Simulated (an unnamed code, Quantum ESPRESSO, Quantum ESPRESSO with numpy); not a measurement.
# Quantum ESPRESSO and the unnamed code on the carriers of KScS2 (invented, CuAu-ordered zincblende type)

Wanted: the same band-edge quantities of KScS2 (invented, CuAu-ordered zincblende type) from two programs at one cell.

Main program and level: Quantum ESPRESSO 7.5 and the unnamed code; DFT PBE, scalar-relativistic, plane waves, GBRV ultrasoft pseudopotentials, in the first sound run; inputs show where later runs differ.

Report form: the programs' logs are mostly left out.

**1. The structure**

Symmetry: P-4m2, No. 115, tetragonal system. The conventional cell has a = 4.134 Å, b = 4.134 Å, c = 7.229 Å, α = 90.00°, β = 90.00°, γ = 90.00°. Nearest to K lie 4 S at 3.07 Å. Sc has 4 S at 2.47 Å nearest. Nearest to S lie 2 Sc at 2.47 Å and 2 K at 3.07 Å. Farther neighbours and most contacts between anions are not listed.

**2. Ground state, Quantum ESPRESSO**

The self-consistent density of the unstrained cell, on which its band runs build.

File scf.in:

```
 &control
    calculation='scf',
    prefix='x',
    outdir='./tmp',
    pseudo_dir='./pseudo',
    tprnfor=.true.,
    tstress=.true.,
 /
 &system
    ibrav=0,
    nat=4,
    ntyp=3,
    ecutwfc=40.0,
    ecutrho=240.0,
    occupations='fixed',
    nbnd=18,
 /
 &electrons
    conv_thr=1.0d-12,
    mixing_beta=0.7,
    electron_maxstep=100,
 /
ATOMIC_SPECIES
 K      39.0983  K.upf
 Sc     44.9559  Sc.upf
 S      32.0600  S.upf
CELL_PARAMETERS angstrom
     4.133675339    0.000000000    0.000000000
     0.000000000    4.133675339    0.000000000
     0.000000000    0.000000000    7.229080863
ATOMIC_POSITIONS crystal
 K      0.000000000   0.000000000   0.000000000
 Sc     0.500000000   0.500000000   0.500000000
 S      0.000000000   0.500000000   0.313991545
 S      0.500000000   0.000000000   0.686008455
K_POINTS automatic
 6 6 4 0 0 0
```

On the command line:

```sh
OMP_NUM_THREADS=1 mpirun -n 4 pw.x -nk 4 -in scf.in > scf.out
```

This step gave:

```
free energy                  : -2720.6755 eV
energy per atom              : -680.1689 eV
volume per atom              : 30.88 Å³
pressure                     : -0.1277 GPa
gap on the ground-state mesh : 2.633 eV
```

At this level the gap is 2.63 eV on the k-mesh of the self-consistent run, which can miss the band edges.

**3. Bands over the whole zone, Quantum ESPRESSO**

Transport needs the bands over the whole zone. They are solved at fixed density on 14×14×8 points, with empty bands.

nscf.in, as its differences from scf.in of step 2:

```diff
@@ -1,3 +1,4 @@
  &control
-    calculation='scf',
+  verbosity = 'high'
+    calculation='nscf',
     prefix='x',
@@ -5,6 +6,5 @@
     pseudo_dir='./pseudo',
-    tprnfor=.true.,
-    tstress=.true.,
  /
  &system
+  nbnd = 26
     ibrav=0,
@@ -15,5 +15,6 @@
     occupations='fixed',
-    nbnd=18,
  /
  &electrons
+  diago_full_acc = .true.
+  diago_thr_init = 1.0d-9
     conv_thr=1.0d-12,
@@ -36,2 +37,2 @@
 K_POINTS automatic
- 6 6 4 0 0 0
+ 14 14 8 0 0 0
```

On the command line:

```sh
OMP_NUM_THREADS=1 mpirun -n 4 pw.x -nk 4 -in nscf.in > nscf.out
```

Numbers from this step:

```
gap on the band mesh : 2.633 eV
```

**4. Effective masses, Quantum ESPRESSO**

The curvature is taken from levels at small steps around each extremum, in 13 directions and at two step lengths.

bands.in, as its differences from nscf.in of step 3:

```diff
@@ -2,3 +2,3 @@
   verbosity = 'high'
-    calculation='nscf',
+    calculation='bands',
     prefix='x',
@@ -36,3 +36,12 @@
  S      0.500000000   0.000000000   0.686008455
-K_POINTS automatic
- 14 14 8 0 0 0
+K_POINTS crystal
+ 212
+  -0.500000000 -0.500000000 -0.500000000 1
+  -0.473684205 -0.500000000 -0.500000000 1
+  -0.500000000 -0.473684205 -0.500000000 1
+  -0.500000000 -0.500000000 -0.453978242 1
+  -0.481391923 -0.481391923 -0.500000000 1
+  -0.481391923 -0.518608077 -0.500000000 1
+  -0.481391923 -0.500000000 -0.467457703 1
+  -0.481391923 -0.500000000 -0.532542297 1
+      [... 204 more points cut here ...]
```

On the command line:

```sh
OMP_NUM_THREADS=1 mpirun -n 4 pw.x -nk 4 -in bands.in > bands.out
```

This step gave:

```
gap                             : 2.633 eV
least direct gap at the extrema : 2.793 eV
```

Principal masses from central differences at 0.008 and 0.03 1/Å; none where several bands meet, where no mass tensor could be fitted or where the gap at the point is too small for a parabola; 0.04 and 0.08 1/Å away from Γ, extrapolated to zero step, since the plane-wave count jumps with k. Band extrema:

```csv
band,point,k1,k2,k3,valleys in the zone,degeneracy,E - E_VBM (eV),direct gap there (eV),m1 (m_e),m2 (m_e),m3 (m_e),DOS mass of one valley (m_e),conductivity mass (m_e),non-parabolicity (1/eV)
conduction,A,-0.5,-0.5,-0.5,1,2,2.633,3.087,-,-,-,-,-,-
conduction,Z,0,0,-0.5,1,1,3.113,3.131,4.45,4.45,4.65,4.51,4.51,-
valence,Γ,0,0,0,1,2,0,3.235,-,-,-,-,-,-
valence,M,-0.5,-0.5,0,1,1,-0.1477,2.793,1.03,11.8,11.8,5.25,2.63,-
```

Cartesian directions of the cell. Directional masses, by row:

```
      band  point  branch from the edge  offset from the edge (eV)  m along 100 (m_e)  m along 010 (m_e)  m along 001 (m_e)  m along 110 (m_e)  m along 101 (m_e)  m along 011 (m_e)  m along 111 (m_e)
conduction      A                     1                          0               3.41               3.41               24.3               1.98               5.97               5.97               2.85
conduction      A                     2                          0               1.05               1.05               24.3               1.35                  2                  2               1.96
conduction      Z                     1                          0               4.45               4.45               4.66               4.45               4.54               4.54               4.52
   valence      Γ                     1                          0               9.68               9.68                 16               4.39               12.1               12.1               5.79
   valence      Γ                     2                          0              0.597              0.597                 16              0.643               1.15               1.15              0.946
   valence      M                     1                          0               11.7               11.7               1.03               11.9               1.89               1.89               2.63
```

The refined gap is 2.633 eV, within a few meV of the value on the ground-state mesh.

**5. Transport from the interpolated bands, Quantum ESPRESSO**

The bands are interpolated by star functions and summed on a fine mesh. With rigid bands and one relaxation time τ, the Seebeck coefficient is free of τ and the conductivities scale with it.

This step: DFT PBE, scalar-relativistic, plane waves, GBRV ultrasoft pseudopotentials (Quantum ESPRESSO with numpy post-processing).

Numbers from this step:

* hole density-of-states mass at 300 K: 10.9 m_e, all valleys
* electron density-of-states mass at 300 K: 6.79 m_e, all valleys; rough where light
* gap used: 2.633 eV

Mean of the diagonal. Table of Seebeck coefficient by n-type doping:

| n-type doping (cm^-3) | 300 K (μV/K) | 600 K (μV/K) | 900 K (μV/K) |
| --- | --- | --- | --- |
| 1.0e17 | -908 | -974 | -1006 |
| 1.0e18 | -710 | -776 | -808 |
| 3.0e18 | -615 | -681 | -713 |
| 1.0e19 | -511 | -577 | -609 |
| 3.0e19 | -417 | -483 | -514 |
| 1.0e20 | -315 | -379 | -411 |
| 3.0e20 | -225 | -284 | -316 |
| 1.0e21 | -130 | -180 | -211 |

Mean of the diagonal. Seebeck coefficient against p-type doping:

```
p-type doping (cm^-3)  300 K (μV/K)  600 K (μV/K)  900 K (μV/K)
               1.0e17           984          1064          1082
               1.0e18           786           866           883
               3.0e18           691           771           788
               1.0e19           588           668           685
               3.0e19           493           573           590
               1.0e20           391           469           486
               3.0e20           299           375           391
               1.0e21           206           271           286
```

Settings: bands on 14×14×8 points, 1171 star functions (5 a point), sums on 81×81×48; no shift of the gap.

**6. Deformation potentials, Quantum ESPRESSO**

Levels of different cells share no zero. Differences between bands need none; single edges are taken against the potential at the nuclei and a deep semicore band.

Numbers from this step:

```yaml
modulus_for_uniform_scaling_voigt: 32.4 GPa
conduction_volume_potential: 2.172 eV, from the deepest semicore band
valence_volume_potential: 2.73 eV, from the deepest semicore band
longitudinal_constants: 50.8, 50.8, 55.7 GPa, along x, y and z of the run's Cartesian frame, ions relaxed
effective_acoustic_potentials: 2.26, 3.94 eV, electrons and holes, as the scattering model takes them: the volume part, with a shear part where a uniaxial potential or b and d were obtained; below cubic symmetry the r.m.s. over the strain directions that were run, each counted once
bulk_modulus: 31.4 GPa
volume_deformation_potential_of_the_gap: -0.557 eV, dE_gap/dlnV
pressure_coefficient_of_the_gap: 11.5 meV/GPa
```

Central differences at +-0.01; hydro per unit volume strain; mean over a degenerate set; potential at the nuclei: smooth potential under a Gaussian of 0.2 Å, mean over atoms; neither reference gives absolute potentials. Deformation, by row:

```csv
strain,band,point,kx (Å⁻¹),ky (Å⁻¹),kz (Å⁻¹),"dE/d(strain), from the electrostatic potential at the nuclei (eV)",the same from the deepest semicore band (eV),lowest branch less the mean (eV),highest branch less the mean (eV)
hydro,conduction,A,-0.76,-0.76,-0.435,1.541,2.172,0,0
hydro,conduction,Z,0,0,-0.435,1.023,1.654,-,-
hydro,valence,Γ,0,0,0,2.098,2.73,0,0
xx,conduction,A,-0.76,-0.76,-0.435,0.793,2.002,-0.528,0.528
xx,conduction,Z,0,0,-0.435,0.571,1.78,-,-
xx,valence,Γ,0,0,0,0.991,2.199,-3.536,3.536
zz,conduction,A,-0.76,-0.76,-0.435,3.035,2.443,0,0
zz,conduction,Z,0,0,-0.435,1.985,1.393,-,-
zz,valence,Γ,0,0,0,4.296,3.704,0,0
```

One per cent more volume, by uniform scaling, moves the gap of 2.63 eV by -6 meV.

**7. Zone-centre phonons and dielectric response, Quantum ESPRESSO**

Polar scattering is set by the two dielectric constants and the longitudinal optical modes, which linear response at the zone centre gives.

This step: DFT PBE, scalar-relativistic, plane waves, GBRV ultrasoft pseudopotentials (Quantum ESPRESSO 7.5).

File ph.in:

```
phonons
 &inputph
    prefix='x',
    outdir='./tmp',
    fildyn='g.dyn',
    tr2_ph=1.0d-16,
    epsil=.true.,
 /
0.000000000 0.000000000 0.000000000
```

scf.in is that of step 2.

On the command line:

```sh
OMP_NUM_THREADS=1 mpirun -n 4 ph.x -nk 4 -in ph.in > ph.out
```

ε∞:

```
4.15 0.00 0.00
0.00 4.15 0.00
0.00 0.00 3.22
```

Born charge (rows field, columns displacement), before the sum rule (e), principal values of the symmetric part by kind of site:

```
atom  atoms with these values    low  middle   high   mean
  K1                        1   0.92    0.92   1.64   1.16
 Sc2                        1   1.35    3.52   3.52   2.80
  S3                        2  -3.43   -1.50  -1.02  -1.99
```

In full for K1:

```
0.92 0.00 0.00
0.00 0.92 0.00
0.00 0.00 1.64
```

Normalised displacements of the dynamical-matrix file; no sum rule. The modes at Γ (shares of kinetic energy by element, %):

```csv
mode,frequency (cm⁻¹),symmetry,K %,Sc %,S %
1,4.6,B_2 X_3 W_2 I+R,26,30,43
2,19.0,E X_5 W_3 I+R,28,30,42
3,19.0,E X_5 W_3 I+R,28,30,42
4,70.9,E X_5 W_3 I+R,47,24,29
5,70.9,E X_5 W_3 I+R,47,24,29
6,154.3,E X_5 W_3 I+R,26,1,73
7,154.3,E X_5 W_3 I+R,26,1,73
8,173.8,B_2 X_3 W_2 I+R,74,10,16
9,261.9,A_1 X_1 W_1 R,0,0,100
10,305.3,E X_5 W_3 I+R,0,45,55
11,305.3,E X_5 W_3 I+R,0,45,55
12,342.1,B_2 X_3 W_2 I+R,0,59,41
```

Displacements in mode 3 (19.0 cm⁻¹), the largest set to 1:
```
K1  -1.00  0.71  0.00
Sc2 -0.97  0.69  0.00
S3  -0.96  0.69  0.00
S4  -0.97  0.69  0.00
```

Displacements in mode 12 (342.1 cm⁻¹), the largest set to 1:
```
K1   0.00  0.00  0.01
Sc2  0.00  0.00 -1.00
S3   0.00  0.00  0.69
S4   0.00  0.00  0.69
```

The three lowest modes stand at up to 19 cm⁻¹ in size, where pure translations would give zero.

**8. Modes, infrared intensities and the static constant, Quantum ESPRESSO**

The dynamical matrix is diagonalised with the sum rule, and the modes' dipoles give the ionic part of the static constant.

File dynmat.in:

```
 &input
    fildyn='g.dyn',
    asr='simple',
    fileig='dynmat.eig',
    lperm=.true.,
 /
```

On the command line:

```sh
dynmat.x -in dynmat.in > dynmat.out
```

Unit eigenvectors of the mass-weighted matrix after the sum rule; no LO-TO term. Modes at Γ, with each element's share of the kinetic energy:

| mode | frequency (cm⁻¹) | symmetry | K % | Sc % | S % |
| --- | --- | --- | --- | --- | --- |
| 1 | 0.0 | B_2 X_3 W_2 I+R | 26 | 30 | 43 |
| 2 | 0.0 | E X_5 W_3 I+R | 26 | 30 | 43 |
| 3 | 0.0 | E X_5 W_3 I+R | 26 | 30 | 43 |
| 4 | 68.9 | E X_5 W_3 I+R | 47 | 24 | 29 |
| 5 | 68.9 | E X_5 W_3 I+R | 47 | 24 | 29 |
| 6 | 152.6 | E X_5 W_3 I+R | 27 | 1 | 72 |
| 7 | 152.6 | E X_5 W_3 I+R | 27 | 1 | 72 |
| 8 | 173.8 | B_2 X_3 W_2 I+R | 74 | 10 | 16 |
| 9 | 261.8 | A_1 X_1 W_1 R | 0 | 0 | 100 |
| 10 | 304.6 | E X_5 W_3 I+R | 0 | 45 | 55 |
| 11 | 304.6 | E X_5 W_3 I+R | 0 | 45 | 55 |
| 12 | 342.0 | B_2 X_3 W_2 I+R | 0 | 59 | 41 |

Displacements in mode 5 (68.9 cm⁻¹), the largest set to 1:
```
K1  -0.80  1.00  0.00
Sc2  0.53 -0.66  0.00
S3   0.59  0.45  0.00
S4  -0.36 -0.74  0.00
```

Displacements in mode 7 (152.6 cm⁻¹), the largest set to 1:
```
K1  -0.04 -0.56  0.00
Sc2 -0.01 -0.10  0.00
S3  -0.01  1.00  0.00
S4   0.07 -0.18  0.00
```

Each mode apart, no LO-TO term. Infrared lines, with heights relative to the strongest:

```csv
position (cm⁻¹),lines merged,label,"IR intensity, relative"
69,2,E X_5 W_3 I+R,0.8
153,2,E X_5 W_3 I+R,5.6
174,1,B_2 X_3 W_2 I+R,7.4
262,1,A_1 X_1 W_1 R,0.0
305,2,E X_5 W_3 I+R,100
342,1,B_2 X_3 W_2 I+R,12
```

ε₀ (ions relaxed, fixed cell):

```
8.05 0.00 0.00
0.00 8.05 0.00
0.00 0.00 5.02
```

The highest mode in this list at Γ, 342.0 cm⁻¹, has its largest share on Sc (59 % of the kinetic energy). The strongest infrared line lies at 305 cm⁻¹ (E X_5 W_3 I+R), followed by 342 (B_2 X_3 W_2 I+R) and 174 (B_2 X_3 W_2 I+R).

**9. Bands over the whole zone, the unnamed code**

This step: DFT PBE, scalar-relativistic, plane waves, PAW; PAW set soft_1 (unnamed code).

File input.yaml:

```yaml
crystal:
  lattice:
    - [4.133675339, 0.0, 0.0]
    - [0.0, 4.133675339, 0.0]
    - [0.0, 0.0, 7.229080863]
  atoms:
    - { symbol: K, position: [0.0, 0.0, 0.0] }
    - { symbol: Sc, position: [0.5, 0.5, 0.5] }
    - { symbol: S, position: [0.0, 0.5, 0.3139188971] }
    - { symbol: S, position: [0.5, 0.0, 0.6860811029] }
kpoints:
  mp_grid: { grid: [6, 6, 4] }
  band_path:
    path:
      - [[0.0, 0.0, 0.0], [0.0, 0.5, 0.0], [0.5, 0.5, 0.0], [0.0, 0.0, 0.0], [0.0, 0.0, 0.5], [0.0, 0.5, 0.5], [0.5, 0.5, 0.5], [0.0, 0.0, 0.5]]
      - [[0.0, 0.5, 0.0], [0.0, 0.5, 0.5]]
      - [[0.5, 0.5, 0.0], [0.5, 0.5, 0.5]]
    npoints: 8
hamiltonian:
  xc: pbe
  pseudopotentials: { kind: paw, paw: { folder: soft_1 } }
scf:
  occupations: { method: gaussian, width: 0.01 }
  n_extra_bands: 10
output:
  eigenvalues: true
  boltztrap: { nscf_kmesh: [14, 14, 8] }
checkpoint:
  read: start.run
  write: ck
  compress: false
  write_wavefunctions: false
  write_every: 100000
```

On the command line:

```sh
dft run input.yaml --threads 4 --pin off --max-ram 9216MiB --backend cpu --events-out ev --progress --plain --runs-dir out
```

Wall time 13 s (4 threads); peak memory 0.62 GiB.

Numbers from this step:

```
free energy                         : -5483.9551 eV
energy per atom                     : -1370.9888 eV
volume per atom                     : 30.88 Å³/atom
gap on the ground-state mesh        : 2.634 eV
direct gap on the ground-state mesh : 2.795 eV
```

The electronic bands at the labelled points (eV, zero at the Fermi level of the run; v1 is the highest filled band, c1 the lowest empty one):

```
    point     v4     v3     v2     v1    c1    c2    c3    c4
        Γ  -2.62  -2.51  -1.32  -1.32  1.92  2.07  2.07  2.59
  halfway  -2.57  -2.47  -1.89  -1.36  1.79  2.20  2.52  3.04
        X  -2.63  -2.51  -1.99  -1.41  1.80  2.44  2.52  2.79
  halfway  -2.64  -2.34  -2.01  -1.50  1.70  1.72  2.11  2.74
        M  -2.66  -1.97  -1.97  -1.47  1.33  1.33  2.04  2.45
  halfway  -2.68  -2.30  -2.28  -1.46  1.64  2.04  2.25  3.21
        Γ  -2.62  -2.51  -1.32  -1.32  1.92  2.07  2.07  2.59
  halfway  -2.62  -2.62  -1.33  -1.33  1.84  2.07  2.22  2.95
        Z  -2.62  -2.62  -1.34  -1.34  1.80  2.07  2.35  3.44
  halfway  -2.69  -2.56  -1.74  -1.38  1.78  2.22  2.82  2.94
        R  -2.62  -2.51  -1.73  -1.42  1.84  2.50  2.50  2.91
  halfway  -2.70  -2.33  -1.98  -1.60  1.72  1.76  2.05  2.87
        A  -2.76  -1.96  -1.96  -1.77  1.32  1.32  2.11  2.13
  halfway  -2.66  -2.47  -2.04  -1.55  1.68  2.10  2.32  3.16
        Z  -2.62  -2.62  -1.34  -1.34  1.80  2.07  2.35  3.44
jump to X  -2.63  -2.51  -1.99  -1.41  1.80  2.44  2.52  2.79
  halfway  -2.62  -2.51  -1.85  -1.42  1.82  2.47  2.51  2.84
        R  -2.62  -2.51  -1.73  -1.42  1.84  2.50  2.50  2.91
jump to M  -2.66  -1.97  -1.97  -1.47  1.33  1.33  2.04  2.45
  halfway  -2.71  -1.96  -1.96  -1.61  1.32  1.32  2.05  2.30
        A  -2.76  -1.96  -1.96  -1.77  1.32  1.32  2.11  2.13
```

On this path the gap is indirect, 2.63 eV, with the valence top at Γ and the conduction bottom at A. The least direct gap is 2.79 eV.

**10. Effective masses, the unnamed code**

input.yaml, the sections that differ from step 9:

```yaml
kpoints:
  mp_grid: { grid: [6, 6, 4] }
output:
  eigenvalues: true
  eigenstates:
    kpoints:
      - [-0.5, -0.5, -0.5]
      - [-0.494736841, -0.5, -0.5]
      - [-0.5, -0.494736841, -0.5]
      - [-0.5, -0.5, -0.490795648]
      - [-0.496278385, -0.496278385, -0.5]
      - [-0.496278385, -0.503721615, -0.5]
      - [-0.496278385, -0.5, -0.493491541]
      - [-0.496278385, -0.5, -0.506508459]
      [... 204 more points cut here ...]
# crystal, hamiltonian, scf, checkpoint: as in step 9
```

Run time: 13 s. Hardware: 4 threads; peak memory 0.65 GiB.

This step gave:

- gap: 2.634 eV
- least direct gap at the extrema: 2.795 eV

Principal masses from central differences at 0.008 and 0.03 1/Å; none where several bands meet, where no mass tensor could be fitted or where the gap at the point is too small for a parabola. Band extrema:

```
      band  point    k1    k2    k3  valleys in the zone  degeneracy  E - E_VBM (eV)  direct gap there (eV)  m1 (m_e)  m2 (m_e)  m3 (m_e)  DOS mass of one valley (m_e)  conductivity mass (m_e)  non-parabolicity (1/eV)
conduction      A  -0.5  -0.5  -0.5                    1           2           2.634                  3.089         -         -         -                             -                        -                        -
conduction      Z     0     0  -0.5                    1           1           3.115                  3.133       4.5       4.5      4.64                          4.55                     4.55                        -
   valence      Γ     0     0     0                    1           2               0                  3.237         -         -         -                             -                        -                        -
   valence      M  -0.5  -0.5     0                    1           1         -0.1482                  2.795      1.03      11.5      11.5                          5.14                     2.61                        -
```

Cartesian directions of the cell. Directional masses, by row:

```
      band  point  branch from the edge  offset from the edge (eV)  m along 100 (m_e)  m along 010 (m_e)  m along 001 (m_e)  m along 110 (m_e)  m along 101 (m_e)  m along 011 (m_e)  m along 111 (m_e)
conduction      A                     1                          0               3.34               3.34               24.1               1.98               5.95               5.95               2.87
conduction      A                     2                          0               1.05               1.05               24.1               1.35               2.01               2.01               1.97
conduction      Z                     1                          0               4.53               4.53               4.66                4.5               4.57               4.57               4.54
   valence      Γ                     1                          0               9.63               9.63               15.6               4.36               11.9               11.9               5.73
   valence      Γ                     2                          0              0.593              0.593               15.6              0.642               1.15               1.15              0.944
   valence      M                     1                          0               11.4               11.4               1.03               11.5               1.89               1.89               2.62
```

The refined gap is 2.634 eV, within a few meV of the value on the ground-state mesh.

[end of part 1 of 2]

[Launcher and loader lines and one remark on files are left out of these logs.]

[Logs are printed without paths, hosts, clocks, repeated set-up lines and the standing remarks that a program may print on its own settings, such as how far it seeks lower states.]

[Hosts, paths, dates, database ids (printed as entryN), source tags and the programs' standing remarks are cut or masked in the printed files.]
